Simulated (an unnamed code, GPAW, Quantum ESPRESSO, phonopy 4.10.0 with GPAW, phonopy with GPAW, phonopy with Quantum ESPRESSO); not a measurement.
# LiBeI3 (Pm-3m): frozen phonons in the unit cell, part 2 of 2

Wanted: relaxed cell and Γ modes of LiBeI3 (Pm-3m), from more than one program.

Quantum ESPRESSO 7.5; DFT PBE, plane waves, GBRV ultrasoft pseudopotentials (first level; the others are named where they enter).

So far. Step 5 (From forces to phonons, Quantum ESPRESSO PBE (own cell)): The lowest optical mode at Γ is imaginary, 269i cm⁻¹. Step 6 (Displaced cells, GPAW PBE): The largest force components lie between 0.015 and 0.047 eV/Å.

The structure was built from a prototype and need not be the compound's stable phase.

### Step 7. Force constants by phonopy, GPAW PBE

Level of this step: DFT PBE, scalar-relativistic, plane waves, GPAW PAW setups (phonopy 4.10.0 with GPAW).

Input file phonons.py:

```python
import numpy as np
import phonopy

ph = phonopy.load('phonopy_disp.yaml', produce_fc=False, is_nac=False)
f = np.load('forces.npy')
ph.forces = f - f.mean(axis=1, keepdims=True)
ph.produce_force_constants()
ph.symmetrize_force_constants()
ph.run_qpoints([[0, 0, 0]])
print('THz', np.round(ph.qpoints.frequencies[0], 3))
ph.set_irreps([0, 0, 0], degeneracy_tolerance=0.05)
ph.show_irreps()
```

Command:

```sh
$ python phonons.py
```

Output:

```text
THz [-8.122 -8.122 -8.122 -5.232 -5.232 -5.232 -0.686 -0.686 -0.686 -0.
 -0.    -0.     2.675  2.675  2.675]

-------------------------------
  Irreducible representations
-------------------------------
q-point: [0. 0. 0.]
Point group: m-3m
Point group at q-point: m-3m

Original rotation matrices:

     1         2         3         4         5         6
 --------  --------  --------  --------  --------  --------
  1  0  0  -1  0  0   0 -1  0   0  1  0  -1  0  0   1  0  0
  0  1  0   0 -1  0   1  0  0  -1  0  0   0 -1  0   0  1  0
  0  0  1   0  0 -1   0  0  1   0  0 -1   0  0  1   0  0 -1

     7         8         9        10        11        12
 --------  --------  --------  --------  --------  --------
  0  1  0   0 -1  0   1  0  0  -1  0  0   0 -1  0   0  1  0
 -1  0  0   1  0  0   0 -1  0   0  1  0  -1  0  0   1  0  0
  0  0  1   0  0 -1   0  0 -1   0  0  1   0  0 -1   0  0  1

    13        14        15        16        17        18
 --------  --------  --------  --------  --------  --------
 -1  0  0   1  0  0   0  1  0   0 -1  0   0  0  1   0  0 -1
  0  1  0   0 -1  0   1  0  0  -1  0  0   1  0  0  -1  0  0
  0  0 -1   0  0  1   0  0 -1   0  0  1   0  1  0   0 -1  0

    19        20        21        22        23        24
 --------  --------  --------  --------  --------  --------
  0  0  1   0  0 -1   0  0  1   0  0 -1   0  0  1   0  0 -1
  0 -1  0   0  1  0  -1  0  0   1  0  0   0  1  0   0 -1  0
  1  0  0  -1  0  0   0 -1  0   0  1  0  -1  0  0   1  0  0

    25        26        27        28        29        30
 --------  --------  --------  --------  --------  --------
  0  0 -1   0  0  1   0  0 -1   0  0  1   0  0 -1   0  0  1
  1  0  0  -1  0  0   0 -1  0   0  1  0  -1  0  0   1  0  0
  0 -1  0   0  1  0  -1  0  0   1  0  0   0  1  0   0 -1  0

    31        32        33        34        35        36
 --------  --------  --------  --------  --------  --------
  0  0 -1   0  0  1   0  1  0   0 -1  0   1  0  0  -1  0  0
[...]
37        38        39        40        41        42
 --------  --------  --------  --------  --------  --------
[...]
43        44        45        46        47        48
 --------  --------  --------  --------  --------  --------
[...]
Transformation matrix:

 1.000  0.000  0.000
 0.000  1.000  0.000
 0.000  0.000  1.000

Rotation matrices after transformation matrix:

     E         i        C4        S4       C4^2       sgh
 --------  --------  --------  --------  --------  --------
[...]
C4        S4       C4^2       sgh       C2        sgd
 --------  --------  --------  --------  --------  --------
[...]
C4^2       sgh       C2        sgd       C3        S6
 --------  --------  --------  --------  --------  --------
[...]
C2        sgd       C3        S6        C4        S4
 --------  --------  --------  --------  --------  --------
[...]
C3        S6        C2        sgd       C3        S6
 --------  --------  --------  --------  --------  --------
[...]
C4        S4        C3        S6        C4        S4
 --------  --------  --------  --------  --------  --------
[...]
0  1  0   0 -1  0   0  0  1   0  0 -1   0  0  1   0  0 -1
  1  0  0  -1  0  0   1  0  0  -1  0  0   0 -1  0   0  1  0

    C3        S6        C2        sgd       C3        S6
 --------  --------  --------  --------  --------  --------
  0 -1  0   0  1  0  -1  0  0   1  0  0   0 -1  0   0  1  0
  0  0  1   0  0 -1   0  0  1   0  0 -1   0  0 -1   0  0  1
 -1  0  0   1  0  0   0  1  0   0 -1  0   1  0  0  -1  0  0

    C2        sgd       C3        S6        C4        S4
 --------  --------  --------  --------  --------  --------
 -1  0  0   1  0  0   0  1  0   0 -1  0   1  0  0  -1  0  0
  0  0 -1   0  0  1   0  0 -1   0  0  1   0  0 -1   0  0  1
  0 -1  0   0  1  0  -1  0  0   1  0  0   0  1  0   0 -1  0

Character table:

  1 (  -8.122): T1u
    ( 3,   0.0) ( 3, 180.0) ( 1,   0.0) ( 1, 180.0) ( 1, 180.0) ( 1,   0.0)
    ( 1,   0.0) ( 1, 180.0) ( 1, 180.0) ( 1,   0.0) ( 1, 180.0) ( 1,   0.0)
    ( 1, 180.0) ( 1,   0.0) ( 1, 180.0) ( 1,   0.0) ( 0,   0.0) ( 0,   0.0)
    ( 1, 180.0) ( 1,   0.0) ( 0,   0.0) ( 0,   0.0) ( 1,   0.0) ( 1, 180.0)
    ( 0,   0.0) ( 0,   0.0) ( 1, 180.0) ( 1,   0.0) ( 0,   0.0) ( 0,   0.0)
    ( 1,   0.0) ( 1, 180.0) ( 0,   0.0) ( 0,   0.0) ( 1,   0.0) ( 1, 180.0)
    ( 0,   0.0) ( 0,   0.0) ( 1, 180.0) ( 1,   0.0) ( 0,   0.0) ( 0,   0.0)
    ( 1, 180.0) ( 1,   0.0) ( 0,   0.0) ( 0,   0.0) ( 1,   0.0) ( 1, 180.0)

  4 (  -5.232): T1u
    ( 3,   0.0) ( 3, 180.0) ( 1,   0.0) ( 1, 180.0) ( 1, 180.0) ( 1,   0.0)
    ( 1,   0.0) ( 1, 180.0) ( 1, 180.0) ( 1,   0.0) ( 1, 180.0) ( 1,   0.0)
    ( 1, 180.0) ( 1,   0.0) ( 1, 180.0) ( 1,   0.0) ( 0,   0.0) ( 0,   0.0)
    ( 1, 180.0) ( 1,   0.0) ( 0,   0.0) ( 0,   0.0) ( 1,   0.0) ( 1, 180.0)
    ( 0,   0.0) ( 0,   0.0) ( 1, 180.0) ( 1,   0.0) ( 0,   0.0) ( 0,   0.0)
    ( 1,   0.0) ( 1, 180.0) ( 0,   0.0) ( 0,   0.0) ( 1,   0.0) ( 1, 180.0)
    ( 0,   0.0) ( 0,   0.0) ( 1, 180.0) ( 1,   0.0) ( 0,   0.0) ( 0,   0.0)
    ( 1, 180.0) ( 1,   0.0) ( 0,   0.0) ( 0,   0.0) ( 1,   0.0) ( 1, 180.0)

  7 (  -0.686): T2u
[...]
10 (   0.000): T1u
[...]
13 (   2.675): T1u
    ( 3,   0.0) ( 3, 180.0) ( 1,   0.0) ( 1, 180.0) ( 1, 180.0) ( 1,   0.0)
    ( 1,   0.0) ( 1, 180.0) ( 1, 180.0) ( 1,   0.0) ( 1, 180.0) ( 1,   0.0)
    ( 1, 180.0) ( 1,   0.0) ( 1, 180.0) ( 1,   0.0) ( 0,   0.0) ( 0,   0.0)
    ( 1, 180.0) ( 1,   0.0) ( 0,   0.0) ( 0,   0.0) ( 1,   0.0) ( 1, 180.0)
    ( 0,   0.0) ( 0,   0.0) ( 1, 180.0) ( 1,   0.0) ( 0,   0.0) ( 0,   0.0)
    ( 1,   0.0) ( 1, 180.0) ( 0,   0.0) ( 0,   0.0) ( 1,   0.0) ( 1, 180.0)
    ( 0,   0.0) ( 0,   0.0) ( 1, 180.0) ( 1,   0.0) ( 0,   0.0) ( 0,   0.0)
    ( 1, 180.0) ( 1,   0.0) ( 0,   0.0) ( 0,   0.0) ( 1,   0.0) ( 1, 180.0)
```

Numbers from this step:

| Item | Value |
| --- | --- |
| highest optical zone-centre mode (no LO-TO term) | 89.22 cm⁻¹ |
| lowest optical zone-centre mode | -270.9 cm⁻¹ |

No LO-TO term; unit eigenvectors of the mass-weighted matrix. Modes at Γ, with each element's share of the kinetic energy (negative means imaginary):

```tsv
mode	frequency (cm⁻¹)	symmetry	Li %	Be %	I %
1	-270.9	T1u	0	96	3
2	-270.9	T1u	0	96	3
3	-270.9	T1u	0	96	3
4	-174.5	T1u	97	0	3
5	-174.5	T1u	97	0	3
6	-174.5	T1u	97	0	3
7	-22.9	T2u	0	0	100
8	-22.9	T2u	0	0	100
9	-22.9	T2u	0	0	100
10	0.0	T1u	2	2	96
11	0.0	T1u	2	2	96
12	0.0	T1u	2	2	96
13	89.2	T1u	1	1	98
14	89.2	T1u	1	1	98
15	89.2	T1u	1	1	98
```

The highest optical mode goes from 88.7 cm⁻¹ in the first level to 89.2 cm⁻¹ in the same cell.

### Step 8. The two compared: Quantum ESPRESSO PBE GBRV ultrasoft 45 (own cell) and GPAW PBE 650

Modes are matched by rank at each shared wavevector, so modes of unlike symmetry can be paired where their order differs.

Numbers from this step:

```
root-mean-square difference : 1.88 cm⁻¹
largest difference          : 2.26 cm⁻¹
```

Mode numbers are those of the first run; the acoustic modes at Γ are left out. Frequencies side by side, by row:

```tsv
q (reciprocal lattice)	mode	Quantum ESPRESSO PBE GBRV ultrasoft 45 (own cell) (cm⁻¹)	GPAW PBE 650 (cm⁻¹)
0 0 0	1	-268.7	-270.9
0 0 0	2	-268.7	-270.9
0 0 0	3	-268.7	-270.9
0 0 0	4	-176.5	-174.5
0 0 0	5	-176.5	-174.5
0 0 0	6	-176.5	-174.5
0 0 0	7	-25.14	-22.88
0 0 0	8	-25.14	-22.88
0 0 0	9	-25.14	-22.88
0 0 0	13	88.74	89.22
0 0 0	14	88.74	89.22
0 0 0	15	88.74	89.22
```

The largest difference on the solved modes is 2.3 cm⁻¹, 0.84 % of the first level's largest frequency in size.

### Step 9. All levels side by side

Results are set side by side.

Optical modes at the zone centre, no LO-TO term. Levels:

```tsv
level	volume (Å³/atom)	highest (cm⁻¹)	median (cm⁻¹)	lowest optical (cm⁻¹)	imaginary modes
Quantum ESPRESSO PBE GBRV ultrasoft 45 (own cell)	31.91	88.7	-100.8	-268.7	9
GPAW PBE 650	31.91	89.2	-98.7	-270.9	9
```

The highest mode spans 88.7 to 89.2 cm⁻¹ over the rows.

### Step 10. What came out

```
space group after relaxation                                                       : Pm-3m
highest and lowest optical mode, Quantum ESPRESSO PBE GBRV ultrasoft 45 (own cell) : 89 and -269 cm⁻¹
highest and lowest optical mode, GPAW PBE 650                                      : 89 and -271 cm⁻¹
highest optical zone-centre mode (no LO-TO term) (first level)                     : 88.7 cm⁻¹
```

What this shows: With Quantum ESPRESSO PBE the optical modes of LiBeI3 at the zone centre run from 269i to 89 cm⁻¹, so the structure is a saddle point at this level. In the first level's cell, GPAW PBE 650 misses Quantum ESPRESSO PBE GBRV ultrasoft 45 by 0.70 % of its largest frequency in size (root mean square). Imaginary modes count as negative numbers here; near zero a small change of the force constants moves a frequency far, so these shares overstate differences in soft modes and another measure could rank the levels otherwise. Where modes are paired by rank, a crossing of modes can hide larger changes than these shares show. Every level has imaginary modes at the zone centre, so this structure is a saddle point. These are harmonic frequencies at zero temperature: anharmonic shifts and linewidths and thermal expansion are left out. Spin-orbit coupling is left out, which can matter for the heavy elements here. The functional closes or nearly closes the gap here, so the crystal was run with smearing as for a metal, whatever it is in nature. The structure is a hypothetical one, built on a prototype. The electrons are smeared by 0.1 eV in the forces, which acts like an electron temperature; in a metal or semimetal, modes can move by several per cent with it and with the k mesh.

Wall times in the study that this comes from, which may hold more runs than are used here (PBE, LiBeI3, 5 atoms), on shared hosts:

| program | run | k-mesh | cutoff | supercell | hardware | wall time |
| --- | --- | --- | --- | --- | --- | --- |
| unnamed code | SCF | 4×4×4 | 420 eV | – | 4 threads of Arm Neoverse V2 | 1.1 s |

[Host names and launcher messages were left out of these logs when they were recorded.]

[Logs are printed without paths, hosts, clocks, repeated set-up lines and the standing remarks that a program may print on its own settings, such as how far it seeks lower states.]

[Hosts, paths, dates, database ids (printed as entryN), source tags and the programs' standing remarks are cut or masked in the printed files.]
